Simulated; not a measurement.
# The 1T-NiTe2 bilayer (AA) between two gates

Aim: screening and gap of the neutral 1T-NiTe2 bilayer (AA) between oppositely charged gates.

Method: plane-wave DFT, PBE-D3(BJ), built-in PAW.

Most raw output is cut from this account.

### 1. Starting point

The cell holds 6 atoms: 4 Te and 2 Ni. Its edges and angles: a = 3.780 Å, b = 3.780 Å, c = 47.608 Å, α = 90.0°, β = 90.0°, γ = 120.0°. Regions: layer 1: 1T-NiTe2, 3 atoms (2 Te and 1 Ni); layer 2: 1T-NiTe2, 3 atoms (2 Te and 1 Ni). Vacuum lies along c.

### 2. Relaxation

The starting cell is a guess, so the in-plane lattice and the atoms are relaxed first, with the slab cut off from its images along the normal.

input.yaml reads:

```yaml
crystal:
  lattice:
    - [3.78, 0.0, 0.0]
    - [-1.89, 3.2735760263, 0.0]
    - [0.0, 0.0, 47.6079233207]
  atoms:
    - { symbol: Te, position: [0.6666666667, 0.3333333333, 0.4127464218] }
    - { symbol: Ni, position: [0.0, 0.0, 0.4390441627] }
    - { symbol: Te, position: [0.3333333333, 0.6666666667, 0.4653419035] }
    - { symbol: Te, position: [0.6666666667, 0.3333333333, 0.5346580965] }
    - { symbol: Ni, position: [0.0, 0.0, 0.5609558373] }
    - { symbol: Te, position: [0.3333333333, 0.6666666667, 0.5872535782] }
  periodic: [true, true, false]
kpoints:
  mp_grid: { grid: [12, 12, 1] }
hamiltonian:
  xc: pbe
  dispersion: d3bj
scf:
  occupations: { method: fermi_dirac, width: 0.05 }
  convergence: { dr2_threshold: 1.0e-09 }
relax:
  f_tol: 0.004
  max_steps: 90
  cell: {}
output:
  write_potential: true
  write_density: true
  volumetric_format: npy
```

Command:

```console
$ dft run input.yaml --threads 4 --pin off --max-ram 16384MiB --backend cpu --events-out ev --progress --plain --runs-dir out
```

Elapsed: 99 s, on 4 threads of Arm Neoverse V1, shared host; peak memory 1.5 GiB; 6.5 min of CPU time.

This run has no spin polarisation, although Ni can carry a moment.

Step by step:

| step | energy less that of the first step (eV) | largest force component (eV/Å) | volume (Å³) |
| --- | --- | --- | --- |
| 1 | 0.0000 | 1.0705 | 589.11 |
| 2 | -0.2437 | 0.2658 | 586.53 |
| 3 | -0.3258 | 0.1569 | 582.40 |
| 4 | -0.3345 | 0.0788 | 585.39 |
| 5 | -0.3388 | 0.0494 | 592.35 |
| 6 | -0.3394 | 0.0051 | 593.68 |
| 7 | -0.3394 | 0.0015 | 593.76 |
| 8* | -0.3397 | 0.0015 | 593.76 |

Relaxation steps marked * repeat the geometry before them on a plane-wave basis chosen anew for their cell, so energy and pressure can jump there.

Forces are held to the 12 operations that the run works with; a distortion that breaks them can't arise in this run.

| cell as run | before | after | change |
| --- | --- | --- | --- |
| a (Å) | 3.780 | 3.795 | +0.4 % |
| b (Å) | 3.780 | 3.795 | +0.4 % |

The atoms that moved most (Å, along periodic axes as changes of fractional coordinates times the final cell, across vacuum about the mean position):

| atom | dx | dy | dz | length |
| --- | --- | --- | --- | --- |
| Te3 | 0.000 | 0.000 | 0.369 | 0.369 |
| Te4 | 0.000 | 0.000 | -0.369 | 0.369 |
| Ni5 | 0.000 | 0.000 | -0.310 | 0.310 |
| Ni2 | 0.000 | 0.000 | 0.310 | 0.310 |
| Te1 | 0.000 | 0.000 | 0.199 | 0.199 |
| Te6 | 0.000 | 0.000 | -0.199 | 0.199 |

Final coordinates:

```xyz
6
Lattice="3.7949 0.0000 0.0000 -1.8975 3.2865 0.0000 0.0000 0.0000 47.6079" Properties=species:S:1:pos:R:3
Te    1.8975    1.0955   19.8491
Ni    0.0000    0.0000   21.2117
Te    0.0000    2.1910   22.5230
Te    1.8975    1.0955   25.0849
Ni    0.0000    0.0000   26.3962
Te    0.0000    2.1910   27.7589
```

This step gave:

| Property | Result |
| --- | --- |
| energy at zero smearing | -39602.7461 eV |

The lattice constant a goes from 3.780 to 3.795 Å.

### 3. Gated layer, displacement field 0, start network

The slab is cut off from its images along the normal. Two sheets of opposite charge stand for the gates, so the stack stays neutral in a displacement field; barriers ahead of the sheets keep electrons from leaking to them. The uncharged case sets the zero.

The cell differs from the one that the last finished run ended in (c 47.608 → 46.210 Å).

input.yaml reads:

```yaml
crystal:
  lattice:
    - [3.7949016228, 0.0, 0.0]
    - [-1.8974508114, 3.2864812102, 0.0]
    - [0.0, 0.0, 46.2098038971]
  atoms:
    - { symbol: Te, position: [0.6666666667, 0.3333333333, 0.4144142235] }
    - { symbol: Ni, position: [0.0, 0.0, 0.4439017766] }
    - { symbol: Te, position: [0.3333333333, 0.6666666667, 0.4722791804] }
    - { symbol: Te, position: [0.6666666667, 0.3333333333, 0.5277208196] }
    - { symbol: Ni, position: [0.0, 0.0, 0.5560982234] }
    - { symbol: Te, position: [0.3333333333, 0.6666666667, 0.5855857765] }
  periodic: [true, true, false]
  symmetry: { detect: true }
kpoints:
  mp_grid: { grid: [24, 24, 1] }
  band_path:
    path: [[0, 0, 0], [0.5, 0, 0], [0.33333333, 0.33333333, 0], [0, 0, 0]]
    npoints: 16
hamiltonian:
  xc: pbe
  dispersion: d3bj
scf:
  occupations: { method: fermi_dirac, width: 0.02585 }
  convergence: { dr2_threshold: 1.0e-10 }
output:
  forces: true
  eigenvalues: true
  dos: { projected: true, e_range: [-3, 3], de: 0.01 }
  write_potential: true
  write_density: true
  volumetric_format: npy
  elf: true
external_charges:
  - { charge: 0, barrier: 10, axis: 3, height: 30.56, sigma: 0.25 }
  - { charge: 0, barrier: 10, axis: 3, height: 15.65, sigma: 0.25 }
```

Run time: 2.1 min. Hardware: 4 threads; peak memory 2.2 GiB; 8.4 min of CPU time.

Numbers from this step:

```
energy at zero smearing                                                             : -39602.7293 eV
potential beyond the upper barrier and gate, less the barrier, from the Fermi level : 4.455 eV
```

Running mean over a fixed 2.7 Å (it still follows the layers) of the planar mean; beyond a gate it holds the 10 eV model barrier. The electron's electrostatic potential energy less the Fermi level by z:

| z (Å) | electron's electrostatic potential energy less the Fermi level (eV) |
| --- | --- |
| 4 | 14.5 |
| 5 | 14.5 |
| 6 | 14.5 |
| 7 | 14.5 |
| 8 | 14.5 |
| 9 | 14.5 |
| 10 | 14.5 |
| 11 | 14.5 |
| 12 | 14.5 |
| 13 | 14.5 |
| 14 | 14.4 |
| 15 | 11.8 |
| 16 | 8.13 |
| 17 | 4.00 |
| 18 | 1.55 |
| 19 | -2.10 |
| 20 | -5.20 |
| 21 | -5.30 |
| 22 | -2.77 |
| 23 | -1.09 |
| 24 | -2.17 |
| 25 | -5.13 |
| 26 | -5.28 |
| 27 | -3.04 |
| 28 | 1.05 |
| 29 | 3.19 |
| 30 | 7.32 |
| 31 | 11.1 |
| 32 | 14.2 |
| 33 | 14.5 |
| 34 | 14.5 |
| 35 | 14.5 |
| 36 | 14.5 |
| 37 | 14.5 |
| 38 | 14.5 |
| 39 | 14.5 |
| 40 | 14.5 |
| 41 | 14.5 |
| 42 | 14.5 |

The density of states has structure finer than the step of the table below, so its rows give means over 0.2 eV, whole bins alone (the curve runs from -3 to 1.99 eV). Peaks (eV: height): -2.79: 14.0, -2.49: 13.8, -2.08: 44.2, -1.80: 19.2, -1.62: 19.0, 1.11: 8.27, 1.47: 9.72.

Table of density of states by energy, zero at the Fermi level; means over each step:

| energy (eV) | density of states (states/eV a cell) |
| --- | --- |
| -2.8 | 7.69 |
| -2.6 | 7.99 |
| -2.4 | 9.03 |
| -2.2 | 11.1 |
| -2.0 | 15.6 |
| -1.8 | 10.7 |
| -1.6 | 8.24 |
| -1.4 | 5.25 |
| -1.2 | 4.80 |
| -1.0 | 5.12 |
| -0.8 | 3.18 |
| -0.6 | 2.51 |
| -0.4 | 1.82 |
| -0.2 | 3.01 |
| 0.0 | 4.23 |
| 0.2 | 4.62 |
| 0.4 | 3.36 |
| 0.6 | 2.35 |
| 0.8 | 5.14 |
| 1.0 | 4.67 |
| 1.2 | 4.68 |
| 1.4 | 5.78 |
| 1.6 | 4.44 |
| 1.8 | 2.47 |

Projected DOS per atom over height of the atomic layer and energy from the Fermi level. Layers: Te Ni Te Te Ni Te from below.

Ten even steps from '_' (0.0 states/eV) to '@' (6.3 states/eV), each cell a mean:
```
____________
..__....__..
..__....__..
..__....__..
..__....__..
..__....__..
____________
..________..
....____....
..________..
____________
____________
____________
............
__..____..__
..--____--..
..++____++..
__@@____@@__
__##____##__
..==____==..
..--....--..
__::____::__
```
Columns: height of the atomic layer (Å) from 19.1 to 27.1 (not evenly spaced); rows upwards: energy from the Fermi level (eV) from -2.98 to 1.97.

Electronic bands along the path, in eV, zero at the Fermi level:

| point | band 47 | band 48 | band 49 | band 50 | band 51 | band 52 | band 53 | band 54 |
| --- | --- | --- | --- | --- | --- | --- | --- | --- |
| Γ | 0.00 | 0.39 | 0.39 | 1.19 | 1.33 | 1.33 | 1.69 | 1.69 |
| halfway | -1.18 | -1.14 | -0.73 | -0.20 | -0.03 | 1.03 | 1.40 | 1.77 |
| M | -2.08 | -2.00 | -1.98 | -1.10 | 0.36 | 0.83 | 1.16 | 1.71 |
| halfway | -1.96 | -1.79 | -1.63 | -1.31 | 0.19 | 0.40 | 0.83 | 1.51 |
| K | -1.79 | -1.79 | -1.57 | -1.57 | -0.12 | -0.12 | 1.28 | 1.28 |
| halfway | -1.37 | -1.32 | -0.96 | -0.42 | 0.42 | 0.61 | 0.82 | 1.73 |
| Γ | 0.00 | 0.39 | 0.39 | 1.19 | 1.33 | 1.33 | 1.69 | 1.69 |

Valence density in the ca plane at fractional y = 0.000, with atoms of Ni within 0.2 Å of it. It is the smooth field of the valence electrons, not physical close to the nuclei.

Ten steps, logarithmic in the rise over the least value, from '0' (0 e/Å³) to '9' (45 e/Å³), each cell a mean:
```
00000000000000000000013787310000000025874100
00000000000000000000001343100000000012432100
00000000000000000000011111110000000011111100
00000000000000000000111000111000001110001111
00000000000000000001111000111100011110000111
00000000000000000001111000111100001110000111
00000000000000000000111111111000000111111110
00000000000000000000001222100000000011221100
00000000000000000000002565200000000014663100
00000000000000000000013898310000000026995100
```
Columns run along c (16.0 Å, from fractional 0.26 to 0.60 of the cell), rows up along a (3.8 Å). Atoms in or near the plane, at fractional coordinates: Ni at (0.44, 0.00), Ni at (0.56, 0.00).

Electrostatic potential energy in the ca plane at fractional y = 0.000, with atoms of Ni within 0.2 Å of it. With pseudopotentials it is smooth inside the atoms' cores, unlike the true potential.

Ten even steps from '0' (-53 eV) to '9' (10 eV), each cell a mean:
```
99999999999888888888873000478888888750002678
99999999999888888888776323677888887774235778
99999999999888888877777767777778877777677777
99999999999888888877667777766777776677777767
99999999999888888776667777766677776667777666
99999999999888888876667777766777776667777666
99999999999888888877777777777777777777777777
99999999999888888887777555777788877776556777
99999999999888888888875101578888888762004778
99999999999888888888872000378888888740001678
```
Columns run along c (16.0 Å, from fractional 0.26 to 0.60 of the cell; values clipped at the 3rd and 97th percentile), rows up along a (3.8 Å). Atoms in or near the plane, at fractional coordinates: Ni at (0.44, 0.00), Ni at (0.56, 0.00).

ELF in the ca plane at fractional y = 0.000, with atoms of Ni within 0.2 Å of it. It is the smooth field of the valence electrons, not physical close to the nuclei.

Ten even steps from '0' (0.00) to '9' (0.68), each cell a mean:
```
00000000000000000012223575322100012224763222
00000000000000000124442333244310124432332344
00000000000000012467775323577632257763234777
00000000000000136898877535788753478875346788
00000000000000247998777535777864587775346778
00000000000000147998777535777764577775346778
00000000000000124688886434688742367875336788
00000000000000001245653232366421145642323565
00000000000000000012332454233210013323543233
00000000000000000001223796322100012235974221
```
Columns run along c (16.0 Å, from fractional 0.26 to 0.60 of the cell), rows up along a (3.8 Å). Atoms in or near the plane, at fractional coordinates: Ni at (0.44, 0.00), Ni at (0.56, 0.00).

There is no gap.

### 4. Gated layer, displacement field 0.905 V/nm

input.yaml: that of step 3 with these lines changed.

```diff
@@ -28,3 +28,2 @@
   eigenvalues: true
-  dos: { projected: true, e_range: [-3, 3], de: 0.01 }
   write_potential: true
@@ -32,5 +31,6 @@
   volumetric_format: npy
-  elf: true
 external_charges:
   - { charge: 0, barrier: 10, axis: 3, height: 30.56, sigma: 0.25 }
+  - { charge: -0.006236, axis: 3, height: 32.06, sigma: 0.5 }
   - { charge: 0, barrier: 10, axis: 3, height: 15.65, sigma: 0.25 }
+  - { charge: 0.006236, axis: 3, height: 14.15, sigma: 0.5 }
```

The job ended after 2.3 min (4 threads; peak memory 1.9 GiB).

Numbers from this step:

```yaml
energy_at_zero_smearing: -39602.7274 eV
potential_beyond_the_upper_barrier_and_gate_less_the_barrier_from_the_fermi_level: 4.785 eV
```

The electronic bands at the labelled points (eV, zero at the Fermi level):

| point | band 47 | band 48 | band 49 | band 50 | band 51 | band 52 | band 53 | band 54 |
| --- | --- | --- | --- | --- | --- | --- | --- | --- |
| Γ | 0.00 | 0.39 | 0.39 | 1.19 | 1.33 | 1.33 | 1.69 | 1.69 |
| halfway | -1.18 | -1.14 | -0.73 | -0.20 | -0.03 | 1.03 | 1.40 | 1.77 |
| M | -2.08 | -2.00 | -1.98 | -1.10 | 0.36 | 0.83 | 1.16 | 1.71 |
| halfway | -1.96 | -1.79 | -1.63 | -1.31 | 0.19 | 0.40 | 0.83 | 1.51 |
| K | -1.79 | -1.79 | -1.57 | -1.57 | -0.12 | -0.12 | 1.27 | 1.28 |
| halfway | -1.37 | -1.32 | -0.96 | -0.42 | 0.42 | 0.61 | 0.82 | 1.73 |
| Γ | 0.00 | 0.39 | 0.39 | 1.19 | 1.33 | 1.33 | 1.69 | 1.69 |

There is no gap.

Of the bands kept, 5 cross the Fermi level on this path.

### 5. Gated layer, displacement field 1.81 V/nm

input.yaml: that of step 4 with these lines changed.

```diff
@@ -33,4 +33,4 @@
   - { charge: 0, barrier: 10, axis: 3, height: 30.56, sigma: 0.25 }
-  - { charge: -0.006236, axis: 3, height: 32.06, sigma: 0.5 }
+  - { charge: -0.012472, axis: 3, height: 32.06, sigma: 0.5 }
   - { charge: 0, barrier: 10, axis: 3, height: 15.65, sigma: 0.25 }
-  - { charge: 0.006236, axis: 3, height: 14.15, sigma: 0.5 }
+  - { charge: 0.012472, axis: 3, height: 14.15, sigma: 0.5 }
```

Elapsed: 2.3 min, on 4 threads; peak memory 1.9 GiB; 9.2 min of CPU time.

There is no gap.

### 6. Gated layer, displacement field 2.71 V/nm

input.yaml: that of step 5 with these lines changed.

```diff
@@ -33,4 +33,4 @@
   - { charge: 0, barrier: 10, axis: 3, height: 30.56, sigma: 0.25 }
-  - { charge: -0.012472, axis: 3, height: 32.06, sigma: 0.5 }
+  - { charge: -0.018708, axis: 3, height: 32.06, sigma: 0.5 }
   - { charge: 0, barrier: 10, axis: 3, height: 15.65, sigma: 0.25 }
-  - { charge: 0.012472, axis: 3, height: 14.15, sigma: 0.5 }
+  - { charge: 0.018708, axis: 3, height: 14.15, sigma: 0.5 }
```

Run time: 2.4 min. Hardware: 4 threads; peak memory 1.9 GiB.

Electronic bands along the path, in eV, zero at the Fermi level:

| point | band 47 | band 48 | band 49 | band 50 | band 51 | band 52 | band 53 | band 54 |
| --- | --- | --- | --- | --- | --- | --- | --- | --- |
| Γ | 0.00 | 0.39 | 0.39 | 1.19 | 1.33 | 1.33 | 1.69 | 1.69 |
| halfway | -1.18 | -1.14 | -0.73 | -0.20 | -0.03 | 1.03 | 1.40 | 1.77 |
| M | -2.08 | -2.01 | -1.98 | -1.10 | 0.36 | 0.83 | 1.16 | 1.71 |
| halfway | -1.96 | -1.79 | -1.63 | -1.31 | 0.19 | 0.40 | 0.83 | 1.51 |
| K | -1.79 | -1.79 | -1.58 | -1.56 | -0.12 | -0.12 | 1.27 | 1.28 |
| halfway | -1.37 | -1.32 | -0.96 | -0.42 | 0.42 | 0.61 | 0.82 | 1.73 |
| Γ | 0.00 | 0.39 | 0.39 | 1.19 | 1.33 | 1.33 | 1.69 | 1.69 |

There is no gap.

Of the bands kept, 5 cross the Fermi level on this path.

### 7. Gated layer, displacement field 3.62 V/nm

input.yaml: that of step 6 with these lines changed.

```diff
@@ -28,2 +28,3 @@
   eigenvalues: true
+  dos: { projected: true, e_range: [-3, 3], de: 0.01 }
   write_potential: true
@@ -31,6 +32,7 @@
   volumetric_format: npy
+  elf: true
 external_charges:
   - { charge: 0, barrier: 10, axis: 3, height: 30.56, sigma: 0.25 }
-  - { charge: -0.018708, axis: 3, height: 32.06, sigma: 0.5 }
+  - { charge: -0.024944, axis: 3, height: 32.06, sigma: 0.5 }
   - { charge: 0, barrier: 10, axis: 3, height: 15.65, sigma: 0.25 }
-  - { charge: 0.018708, axis: 3, height: 14.15, sigma: 0.5 }
+  - { charge: 0.024944, axis: 3, height: 14.15, sigma: 0.5 }
```

Elapsed: 2.4 min, on 4 threads; peak memory 2.2 GiB; 9.3 min of CPU time.

There is no gap.

### 8. Gated layer, displacement field -1.81 V/nm

input.yaml: that of step 7 with these lines changed.

```diff
@@ -35,4 +35,4 @@
   - { charge: 0, barrier: 10, axis: 3, height: 30.56, sigma: 0.25 }
-  - { charge: -0.024944, axis: 3, height: 32.06, sigma: 0.5 }
+  - { charge: 0.012472, axis: 3, height: 32.06, sigma: 0.5 }
   - { charge: 0, barrier: 10, axis: 3, height: 15.65, sigma: 0.25 }
-  - { charge: 0.024944, axis: 3, height: 14.15, sigma: 0.5 }
+  - { charge: -0.012472, axis: 3, height: 14.15, sigma: 0.5 }
```

Elapsed: 2.4 min, on 4 threads; peak memory 2.2 GiB.

There is no gap.

### 9. The series together

This step: plane-wave DFT, PBE-D3(BJ), built-in PAW; response to a displacement field between two gates.

The potential behind each gate is read from every run and counted from the uncharged case.

This step gave:

- electrostatic distance between the gates: 7.276 Å
- geometric distance between the gates: 17.91 Å

Electron's potential behind the upper gate less behind the lower, less the value without field. The step of the electron's potential energy between the gates by displacement field D/eps0:

| displacement field D/eps0 (V/nm) | step of the electron's potential energy between the gates (eV) |
| --- | --- |
| -1.81 | -1.32 |
| 0.00 | 0 |
| 0.90 | 0.658 |
| 1.81 | 1.32 |
| 2.71 | 1.97 |
| 3.62 | 2.63 |

By hand: 3.62 V/nm over the 17.91 Å between the sheets would give 6.48 V in vacuum; the run has 2.63 V, as over 7.28 Å.

### 10. A changed input

This step: plane-wave DFT, PBE-D3(BJ), built-in PAW.

A run with a changed input: it repeats the earlier run at 0.905 V/nm with scf.eigensolver.kind to davidson and basis.precision to f64.

input.yaml, the sections that differ from step 8:

```yaml
scf:
  occupations: { method: fermi_dirac, width: 0.02585 }
  convergence: { dr2_threshold: 1.0e-10 }
  eigensolver: { kind: davidson }
output:
  forces: true
  eigenvalues: true
  write_potential: true
  write_density: true
  volumetric_format: npy
external_charges:
  - { charge: 0, barrier: 10, axis: 3, height: 30.56, sigma: 0.25 }
  - { charge: -0.006236, axis: 3, height: 32.06, sigma: 0.5 }
  - { charge: 0, barrier: 10, axis: 3, height: 15.65, sigma: 0.25 }
  - { charge: 0.006236, axis: 3, height: 14.15, sigma: 0.5 }
basis:
  precision: f64
# crystal, kpoints, hamiltonian: as in step 8
```

Wall time 3.2 min (4 threads); peak memory 1.6 GiB; 13 min of CPU time.

This step gave:

```yaml
energy_at_zero_smearing: -39602.7274 eV
potential_beyond_the_upper_barrier_and_gate_less_the_barrier_from_the_fermi_level: 4.785 eV
```

Electronic bands along the path, in eV, zero at the Fermi level:

(Unchanged from step 4.)

| quantity | this run | earlier run | difference |
| --- | --- | --- | --- |
| potential beyond the upper barrier and gate, less the barrier, from the Fermi level (eV) | 4.785 | 4.785 | 0 |

Nothing in the table moves by 0.01 in its unit. The run took 17 SCF cycles against 15.

Of the bands kept, 5 cross the Fermi level on this path.

### 11. Varying the input

Another changed input: it repeats the earlier run at 0.905 V/nm with scf.eigensolver.kind to davidson, basis.precision to f64, scf.mixing.algorithm to anderson, scf.mixing.beta to 0.3 and scf.mixing.ndim to 4.

input.yaml: that of step 10 with these lines changed.

```diff
@@ -26,2 +26,3 @@
   eigensolver: { kind: davidson }
+  mixing: { algorithm: anderson, beta: 0.3, ndim: 4 }
 output:
```

Elapsed: 3.6 min, on 4 threads; peak memory 1.6 GiB; 14 min of CPU time.

Electronic bands along the path, in eV, zero at the Fermi level:

(Unchanged from step 4.)

| quantity | this run | earlier run | difference |
| --- | --- | --- | --- |
| potential beyond the upper barrier and gate, less the barrier, from the Fermi level (eV) | 4.785 | 4.785 | 0 |

Nothing in the table moves by 0.01 in its unit. The run took 21 SCF cycles against 15.

Of the bands kept, 5 cross the Fermi level on this path.

### 12. Results

- gap with uncharged gates: none
- electrostatic distance between the gates: 7.28 Å
- geometric distance between the gates: 17.9 Å
- gap at 3.62 V/nm: none

What this shows: The stack has no gap, with or without a field of 3.6 V/nm. The layers screen the field: the voltage is that of a vacuum gap 10.6 Å narrower than the real distance. The gates are charged sheets behind model barriers, not atoms. Gaps are the smaller of those on the path and on the mesh; band edges between these points would make them smaller still. The main runs have no spin polarisation; a magnetic state could lie lower and would change these results. Spin-orbit coupling is left out, which matters for the bands of elements this heavy.

[Logs are printed without paths, hosts, clocks, repeated set-up lines and the standing remarks that a program may print on its own settings, such as how far it seeks lower states.]

[Hosts, paths, dates, database ids (printed as entryN), source tags and the programs' standing remarks are cut or masked in the printed files.]

[Maps of the electrostatic potential energy from the program leave out the sawtooth potential of an applied field or a dipole correction, so their vacuum need not be flat; planar profiles and work functions include it.]

[The density of states shown here was stored with 400 of the rows of the run's finer table, so its peaks can read low, often by over a quarter, or be missed, and its means over a window can be off by a tenth or more.]
